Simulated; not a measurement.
# RuIBr (1T monolayer (Janus)): the gap up the ladder of methods

What gap does each level of theory give for RuIBr (1T monolayer (Janus)), and in what time?

Main program and level: unnamed code; density functionals, hybrids and G0W0, plane waves, PAW.

This is a report of a sequence of runs, with most program output left out.

In doubt: masses and optical values from hybrid runs of this build are listed as unsure, which bears on the screening that GW takes from such a start.

## (1) The starting structure

The cell holds 3 atoms: 1 Ru, 1 Br and 1 I. Cell: a = 3.905 Å, b = 3.905 Å, c = 28.700 Å, α = 90.0°, β = 90.0°, γ = 120.0°. Vacuum lies along c.

The structure was relaxed with PBE. The runs that relaxed it are not among those shown. Spin-orbit coupling is left out unless a step names it. The default PAW set here is soft_2. Its files were made with PBE. The Coulomb interaction is cut off across the vacuum.

## (2) PBE on the 6×6×1 mesh

Levels along a band path and on the mesh show where this functional puts the band edges.

This step: DFT, PBE, plane waves, PAW.

Contents of input.yaml:

```yaml
crystal:
  lattice:
    - [3.9048318682, 0.0, 0.0]
    - [-1.9524159341, 3.3816835953, 0.0]
    - [0.0, 0.0, 28.7]
  atoms:
    - { symbol: Ru, position: [0.0, 0.0, 0.4991747344] }
    - { symbol: Br, position: [0.3333333333, 0.6666666667, 0.547480583] }
    - { symbol: I, position: [0.6666666667, 0.3333333333, 0.452519417] }
  periodic: [true, true, false]
kpoints:
  mp_grid: { grid: [6, 6, 1] }
  band_path:
    path:
      - [0, 0, 0]
      - [0.5, 0, 0]
      - [0.3333333333333, 0.3333333333333, 0]
      - [0, 0, 0]
    npoints: 10
hamiltonian:
  xc: pbe
scf:
  occupations: { method: fermi_dirac, width: 0.02 }
  n_extra_bands: 5
output:
  eigenvalues: true
  write_density: true
  write_potential: true
  elf: true
  volumetric_format: npy
```

On the command line:

```sh
dft run input.yaml --threads 8 --pin off --max-ram 13824MiB --backend cpu --events-out ev --progress --plain --runs-dir out
```

Wall time 3.8 s (8 threads of Arm Neoverse V1, shared host); peak memory 0.81 GiB.

This step gave:

| Quantity | Value |
| --- | --- |
| filled bands | 20 |
| gap | 1.147 eV |
| valence top at | k = (0.200, 0.000, 0.000) |
| conduction bottom at | k = (0.250, 0.000, 0.000) |
| least direct gap | 1.165 eV |
| cell height | 28.70 Å |
| thickness between outer atoms | 2.725 Å |
| ionisation potential (top face) | 5.182 eV |
| electron affinity (top face) | 4.034 eV |

Over mesh and path the gap is 1.147 eV, from k = (0.200, 0.000, 0.000) to k = (0.250, 0.000, 0.000). The least direct gap found is 1.165 eV, at k = (0.250, 0.000, 0.000). On the 6×6×1 mesh alone the same run gives 1.255 eV, so that mesh misses an edge of PBE: 1.255 − 1.147 = +0.108 eV. The program's warnings for this run: xc potential rough in thin density.

## (3) PBE+SOC on the 6×6×1 mesh

This run has two-component orbitals with spin-orbit coupling.

This step: DFT, PBE with spin-orbit coupling, plane waves, PAW.

input.yaml: that of step 2 with these lines changed.

```diff
@@ -23,8 +23,7 @@
   occupations: { method: fermi_dirac, width: 0.02 }
-  n_extra_bands: 5
+  n_extra_bands: 10
+magnetization:
+  noncollinear: true
+  spin_orbit: true
 output:
   eigenvalues: true
-  write_density: true
-  write_potential: true
-  elf: true
-  volumetric_format: npy
```

Run time: 21 s. Hardware: 8 threads; peak memory 2.1 GiB.

Numbers from this step:

```yaml
filled_bands: 40
gap: 1.105 eV
valence_top_at: k = (0.200, 0.000, 0.000)
conduction_bottom_at: k = (0.250, 0.000, 0.000)
least_direct_gap: 1.120 eV
cell_height: 28.70 Å
thickness_between_outer_atoms: 2.725 Å
ionisation_potential_top_face: 5.139 eV
electron_affinity_top_face: 4.034 eV
```

Over mesh and path the gap is 1.105 eV, from k = (0.200, 0.000, 0.000) to k = (0.250, 0.000, 0.000). The least direct gap found is 1.120 eV, at k = (0.250, 0.000, 0.000). On the 6×6×1 mesh alone the same run gives 1.205 eV, so that mesh misses an edge of PBE+SOC: 1.205 − 1.105 = +0.100 eV. PBE+SOC against PBE: 1.105 − 1.147 = −0.042 eV, with the same mesh, set of files (read in its fully relativistic form for the spin-orbit run) and cutoff, and both edges at the same k points.

## (4) r2SCAN on the 6×6×1 mesh

r2SCAN is a meta-GGA: it depends on the kinetic-energy density as well as on the density and its gradient.

This step: DFT, r2SCAN, plane waves, PAW.

Contents of input.yaml:

```yaml
crystal:
  lattice:
    - [3.9048318682, 0.0, 0.0]
    - [-1.9524159341, 3.3816835953, 0.0]
    - [0.0, 0.0, 28.7]
  atoms:
    - { symbol: Ru, position: [0.0, 0.0, 0.4991747344] }
    - { symbol: Br, position: [0.3333333333, 0.6666666667, 0.547480583] }
    - { symbol: I, position: [0.6666666667, 0.3333333333, 0.452519417] }
  periodic: [true, true, false]
kpoints:
  mp_grid: { grid: [6, 6, 1] }
  band_path:
    path:
      - [0.0, 0.0, 0.0]
      - [0.5, 0.0, 0.0]
      - [0.3333333333, 0.3333333333, 0.0]
      - [0.2, 0.0, 0.0]
      - [0.25, 0.0, 0.0]
    npoints: 1
hamiltonian:
  xc: r2scan
scf:
  occupations: { method: fixed }
  n_extra_bands: 5
output:
  eigenvalues: true
  write_density: true
  write_potential: true
  elf: true
  volumetric_format: npy
```

The job ended after 4.8 s (8 threads; peak memory 1.4 GiB; 35 s of CPU time).

Numbers from this step:

| Quantity | Value |
| --- | --- |
| gap | 1.548 eV |
| valence top at | k = (0.200, 0.000, 0.000) |
| conduction bottom at | k = (0.250, 0.000, 0.000) |
| least direct gap | 1.573 eV |
| ionisation potential (top face) | 5.555 eV |
| electron affinity (top face) | 4.008 eV |

Over mesh and listed points the gap is 1.548 eV, from k = (0.200, 0.000, 0.000) to k = (0.250, 0.000, 0.000). The least direct gap found is 1.573 eV, at k = (0.250, 0.000, 0.000). On the 6×6×1 mesh alone the same run gives 1.628 eV, so that mesh misses an edge of r2SCAN: 1.628 − 1.548 = +0.080 eV. r2SCAN against PBE: 1.548 − 1.147 = +0.401 eV. The runs also differ in plane-wave cutoff (420 eV and 500 eV), so how much of this comes from the functional alone is not known. The program's warnings for this run: xc potential rough in thin density.

## (5) HSE06 on the 3×3×1 mesh

HSE06 mixes in a quarter of exact exchange at short range.

This step: DFT, HSE06, plane waves, PAW.

input.yaml: that of step 4 with these lines changed.

```diff
@@ -11,3 +11,3 @@
 kpoints:
-  mp_grid: { grid: [6, 6, 1] }
+  mp_grid: { grid: [3, 3, 1] }
   band_path:
@@ -21,3 +21,3 @@
 hamiltonian:
-  xc: r2scan
+  xc: hse06
 scf:
@@ -25,2 +25,3 @@
   n_extra_bands: 5
+  convergence: { dr2_threshold: 1.0e-10 }
 output:
```

Run time: 33 s. Hardware: 8 threads; peak memory 1.2 GiB; 3.6 min of CPU time.

This step gave:

* gap: 2.677 eV
* valence top at: k = (0.200, 0.000, 0.000)
* conduction bottom at: k = (0.250, 0.000, 0.000)
* least direct gap: 2.687 eV
* ionisation potential (top face): 6.243 eV
* electron affinity (top face): 3.567 eV
* exact-exchange fraction: 0.25

Over mesh and listed points the gap is 2.677 eV, from k = (0.200, 0.000, 0.000) to k = (0.250, 0.000, 0.000). The least direct gap found is 2.687 eV, at k = (0.200, 0.000, 0.000). On the 3×3×1 mesh alone the same run gives 3.019 eV, so that mesh misses an edge of HSE06: 3.019 − 2.677 = +0.342 eV. HSE06 against PBE: 2.677 − 1.147 = +1.530 eV. The runs also differ in mesh (6×6×1 and 3×3×1), so how much of this comes from the functional alone is not known. The program's warnings for this run: xc potential rough in thin density.

## (6) PBE0 on the 3×3×1 mesh

PBE0 mixes in a quarter of exact exchange at all distances.

This step: DFT, PBE0, plane waves, PAW.

input.yaml: that of step 5 with these lines changed.

```diff
@@ -21,3 +21,3 @@
 hamiltonian:
-  xc: hse06
+  xc: pbe0
 scf:
@@ -25,3 +25,2 @@
   n_extra_bands: 5
-  convergence: { dr2_threshold: 1.0e-10 }
 output:
```

Run time: 34 s. Hardware: 8 threads; peak memory 1.2 GiB.

This step gave:

* gap: 3.388 eV
* valence top at: k = (0.200, 0.000, 0.000)
* conduction bottom at: k = (0.200, 0.000, 0.000)
* least direct gap: 3.388 eV
* ionisation potential (top face): 6.627 eV
* electron affinity (top face): 3.239 eV
* exact-exchange fraction: 0.25

Over mesh and listed points the gap is 3.388 eV, direct, at k = (0.200, 0.000, 0.000). On the 3×3×1 mesh alone the same run gives 3.795 eV, so that mesh misses an edge of PBE0: 3.795 − 3.388 = +0.407 eV. PBE0 against HSE06: 3.388 − 2.677 = +0.711 eV. Mesh, set of files and cutoff are the same, but the conduction bottom lies at another k point, so this need not be the shift of one pair of states. The program's warnings for this run: xc potential rough in thin density.

## (7) G0W0@PBE, 6×6×1 mesh, 503 empty bands, screening to 70 eV

G0W0 replaces the xc potential by a self-energy built once from the orbitals of the start. Levels are corrected in the window of bands that the input names, at points of the mesh.

This step: G0W0 on PBE, plane waves, PAW.

Contents of input.yaml:

```yaml
crystal:
  lattice:
    - [3.9048318682, 0.0, 0.0]
    - [-1.9524159341, 3.3816835953, 0.0]
    - [0.0, 0.0, 28.7]
  atoms:
    - { symbol: Ru, position: [0.0, 0.0, 0.4991747344] }
    - { symbol: Br, position: [0.3333333333, 0.6666666667, 0.547480583] }
    - { symbol: I, position: [0.6666666667, 0.3333333333, 0.452519417] }
  periodic: [true, true, false]
kpoints:
  mp_grid: { grid: [6, 6, 1] }
hamiltonian:
  xc: pbe
scf:
  occupations: { method: fixed }
  convergence: { dr2_threshold: 1.0e-10 }
gw:
  n_empty_bands: 503
  ecut_chi: 70.0
  qp_bands: [v2, c2]
  qp_kpoints: band_edges
  screening: { model: contour_deformation }
```

The job ended after 3.6 min (8 threads; peak memory 9.1 GiB).

Numbers from this step:

```
bands summed                                    : 523
plane waves in the screening matrix             : 513
G0W0 gap over the corrected points              : 2.174 eV
k of the valence top                            : 0, 0.1667, 0
k of the conduction bottom                      : 0.3333, 0.3333, 0
starting gap on the mesh                        : 1.255 eV
Z at the valence top                            : 0.6557
Z at the conduction bottom                      : 0.6773
least direct G0W0 gap over the corrected points : 2.188 eV
```

Over all 7 irreducible mesh points the G0W0 gap is 2.174 eV, from k = (0.000, 0.167, 0.000) to k = (0.333, 0.333, 0.000). The PBE gap of this run on the mesh is 1.255 eV. The two states that bound the G0W0 gap lie that far apart at the start, so the correction of the gap is 2.174 − 1.255 = +0.919 eV. The program marks 2 of the 28 corrected levels as in doubt (Z under floor, energies apart), neither edge state among them.

## (8) G0W0@HSE06, 6×6×1 mesh, 234 empty bands, screening to 42 eV

This step: G0W0 on HSE06, plane waves, PAW.

input.yaml: that of step 7 with these lines changed.

```diff
@@ -13,9 +13,8 @@
 hamiltonian:
-  xc: pbe
+  xc: hse06
 scf:
   occupations: { method: fixed }
-  convergence: { dr2_threshold: 1.0e-10 }
 gw:
-  n_empty_bands: 503
-  ecut_chi: 70.0
+  n_empty_bands: 234
+  ecut_chi: 42.0
   qp_bands: [v2, c2]
```

The job ended after 3.6 min (8 threads; peak memory 5.9 GiB).

Numbers from this step:

| Item | Value |
| --- | --- |
| bands summed | 254 |
| plane waves in the screening matrix | 223 |
| G0W0 gap over the corrected points | 3.492 eV |
| k of the valence top | 0, 0.1667, 0 |
| k of the conduction bottom | 0, 0.1667, 0 |
| starting gap on the mesh | 2.811 eV |
| Z at the valence top | 0.7581 |
| Z at the conduction bottom | 0.7813 |
| least direct G0W0 gap over the corrected points | 3.492 eV |

Over 6 of 7 irreducible mesh points the G0W0 gap is 3.492 eV, direct, at k = (0.000, 0.167, 0.000). The HSE06 gap of this run on the mesh is 2.811 eV. The two states that bound the G0W0 gap lie that far apart at the start, so the correction of the gap is 3.492 − 2.811 = +0.681 eV. G0W0@HSE06 against G0W0@PBE with 254 bands (a further run, in the table below): 3.492 − 2.177 = +1.315 eV. Mesh, set of files and cutoffs are the same, but the conduction bottom lies at another k point, so this need not be the shift of one pair of states. The program doubts an edge level of G0W0@PBE with 254 bands (6×6×1, soft_2 PAW).

## (9) All levels together

Each gap is the least one over the points named; times are wall times on shared hosts, not benchmarks. A G0W0 time includes the run's own self-consistent start. Runs with listed points see these and the mesh alone, so an edge that moves elsewhere is missed. Rows marked * are further runs, not shown as steps, whose inputs differ from the G0W0 step on the same start in the columns given; solver thresholds can differ too. Rows marked ? have an edge level that the program doubts.

| level | mesh | files, cutoff | bands summed, screening | points | gap (eV) | valence top | conduction bottom | least direct gap (eV) | time |
| --- | --- | --- | --- | --- | --- | --- | --- | --- | --- |
| PBE | 6×6×1 | soft_2 PAW, 420 eV | - | mesh and path | 1.147 | (0.200, 0.000, 0.000) | (0.250, 0.000, 0.000) | 1.165 | 3.8 s |
| PBE+SOC | 6×6×1 | soft_2 PAW, 420 eV | - | mesh and path | 1.105 | (0.200, 0.000, 0.000) | (0.250, 0.000, 0.000) | 1.120 | 21 s |
| r2SCAN | 6×6×1 | soft_2 PAW, 500 eV | - | mesh and listed points | 1.548 | (0.200, 0.000, 0.000) | (0.250, 0.000, 0.000) | 1.573 | 4.8 s |
| HSE06 | 3×3×1 | soft_2 PAW, 420 eV | - | mesh and listed points | 2.677 | (0.200, 0.000, 0.000) | (0.250, 0.000, 0.000) | 2.687 | 33 s |
| PBE0 | 3×3×1 | soft_2 PAW, 420 eV | - | mesh and listed points | 3.388 | (0.200, 0.000, 0.000) | (0.200, 0.000, 0.000) | 3.388 | 34 s |
| G0W0@PBE*? | 6×6×1 | soft_2 PAW, 420 eV | 102, 21 eV | all 7 irreducible mesh points | 2.265 | (0.000, 0.167, 0.000) | (0.000, 0.167, 0.000) | 2.265 | 14 s |
| G0W0@PBE*? | 6×6×1 | soft_2 PAW, 420 eV | 254, 42 eV | all 7 irreducible mesh points | 2.177 | (0.000, 0.167, 0.000) | (0.333, 0.333, 0.000) | 2.191 | 48 s |
| G0W0@PBE | 6×6×1 | soft_2 PAW, 420 eV | 523, 70 eV | all 7 irreducible mesh points | 2.174 | (0.000, 0.167, 0.000) | (0.333, 0.333, 0.000) | 2.188 | 3.6 min |
| G0W0@PBE* | 6×6×1 | soft_2 PAW, 420 eV | 945, 105 eV | all 7 irreducible mesh points | 2.190 | (0.000, 0.167, 0.000) | (0.333, 0.333, 0.000) | 2.200 | 15 min |
| G0W0@PBE*? | 9×9×1 | soft_2 PAW, 420 eV | 254, 42 eV | all 12 irreducible mesh points | 2.027 | (0.000, 0.222, 0.000) | (0.000, 0.222, 0.000) | 2.027 | 2.6 min |
| G0W0@PBE*? | 3×3×1 | soft_2 PAW, 420 eV | 254, 42 eV | all 3 irreducible mesh points | 2.262 | (0.000, 0.333, 0.000) | (0.333, 0.333, 0.000) | 2.346 | 15 s |
| G0W0@HSE06 | 6×6×1 | soft_2 PAW, 420 eV | 254, 42 eV | 6 of 7 irreducible mesh points | 3.492 | (0.000, 0.167, 0.000) | (0.000, 0.167, 0.000) | 3.492 | 3.6 min |

## (10) Outcome

```json
{"PBE, over mesh and path": "1.147 eV", "PBE+SOC, over mesh and path": "1.105 eV", "r2SCAN, over mesh and listed points": "1.548 eV", "HSE06, over mesh and listed points": "2.677 eV", "PBE0, over mesh and listed points": "3.388 eV", "G0W0@PBE (523 bands, 6×6×1), over all 7 irreducible mesh points": "2.174 eV", "G0W0@HSE06, over 6 of 7 irreducible mesh points": "3.492 eV", "known limits": "finite bands, screening cutoff and k mesh; no spin-orbit coupling in G0W0; no spin polarisation; screening cutoff under 40 eV in some runs; crude mesh"}
```

In words: The rows run from 1.105 eV (PBE+SOC) to 3.492 eV (G0W0@HSE06). They differ in mesh, plane-wave cutoff, bands and screening cutoff of G0W0 and the points over which the gap was sought as well as in level, so only pairs that share these are like for like. PBE+SOC against PBE: 1.105 − 1.147 = −0.042 eV, with the same mesh, set of files (read in its fully relativistic form for the spin-orbit run) and cutoff, and both edges at the same k points. G0W0@PBE (523 bands, 6×6×1) moves the gap of its own start on the mesh by 2.174 − 1.255 = +0.919 eV, between the same two levels. Over mesh and path, PBE puts the valence top at k = (0.200, 0.000, 0.000) and conduction bottom at k = (0.250, 0.000, 0.000), where no G0W0 correction was computed. The G0W0 gap over the whole zone is therefore not known from this run; at its settings it can only be equal to or under the 2.174 eV found, and no correction is carried over from another point. For the start itself the gap is 1.147 eV over mesh and path and 1.255 eV on the mesh of the G0W0 run. G0W0@HSE06 moves the gap of its own start on the mesh by 3.492 − 2.811 = +0.681 eV, between the same two levels. Over mesh and listed points, HSE06 puts the valence top at k = (0.200, 0.000, 0.000) and conduction bottom at k = (0.250, 0.000, 0.000), where no G0W0 correction was computed. The G0W0 gap over the whole zone is therefore not known from this run; at its settings it can only be equal to or under the 3.492 eV found, and no correction is carried over from another point. For the start itself the gap is 2.677 eV over mesh and listed points and 2.811 eV on the mesh of the G0W0 run, in runs that differ in mesh (3×3×1 and 6×6×1). What spin-orbit coupling does to the G0W0 levels was not computed, so no sum with the G0W0 gap is formed. For G0W0@PBE: from 102 bands and 21 eV to 945 bands and 105 eV the gap moves by 2.190 − 2.265 = −0.075 eV (rung by rung 2.265, 2.177, 2.174, 2.190 eV); bands and screening cutoff rise together, so their parts are not told apart. The states that bound the gap change along the series, so no limit is drawn and it is not known. The other G0W0 rows are shown at one basis each (254 bands), so their distance from the limit is not known here. With the 9×9×1 mesh in place of the 6×6×1 mesh and all else as in the G0W0@PBE row with 254 bands, the gap differs by 2.027 − 2.177 = −0.150 eV, and that of the start by 1.148 − 1.255 = −0.107 eV; an edge lies at another k point, so this need not be the shift of one pair of states. The program doubts an edge level of G0W0@PBE with 254 bands (9×9×1, soft_2 PAW). The program doubts an edge level of G0W0@PBE with 254 bands (6×6×1, soft_2 PAW). With the 3×3×1 mesh in place of the 6×6×1 mesh and all else as in the G0W0@PBE row with 254 bands, the gap differs by 2.262 − 2.177 = +0.085 eV, and that of the start by 1.367 − 1.255 = +0.112 eV; an edge lies at another k point, so this need not be the shift of one pair of states. The program doubts an edge level of G0W0@PBE with 254 bands (3×3×1, soft_2 PAW). The program doubts an edge level of G0W0@PBE with 254 bands (6×6×1, soft_2 PAW). For G0W0@PBE (523 bands, 6×6×1): the program marks 2 of the 28 corrected levels as in doubt (Z under floor, energies apart), neither edge state among them. The G0W0 runs are scalar-relativistic. The runs have no spin polarisation, and the cell holds Ru; whether a magnetic state lies lower is not shown here. Where d states form a band edge, one-shot GW is known to depend on its start; the orbital character of the edges was not analysed here. G0W0 is shown with one set of atomic data (soft_2 PAW), so the error from the files is not known here. A screening cutoff under 40 eV is crude: G0W0@PBE with 102 bands at 21 eV. The 3×3×1 mesh is crude for this cell: the images of its supercell lie only 12 Å apart.

[Paths, hosts, dates, memory and timing lines, banners, echoed tables and standing remarks are left out of the program output.]

[Logs are printed without paths, hosts, clocks, repeated set-up lines and the standing remarks that a program may print on its own settings, such as how far it seeks lower states.]

[Runs of the session that timed out or met a known fault of the program may be left out.]

[Cells called generated may have been cut or substituted from an entry of the Crystallography Open Database or the Materials Project.]

[Hosts, paths, dates, database ids (printed as entryN), source tags and the programs' standing remarks are cut or masked in the printed files.]
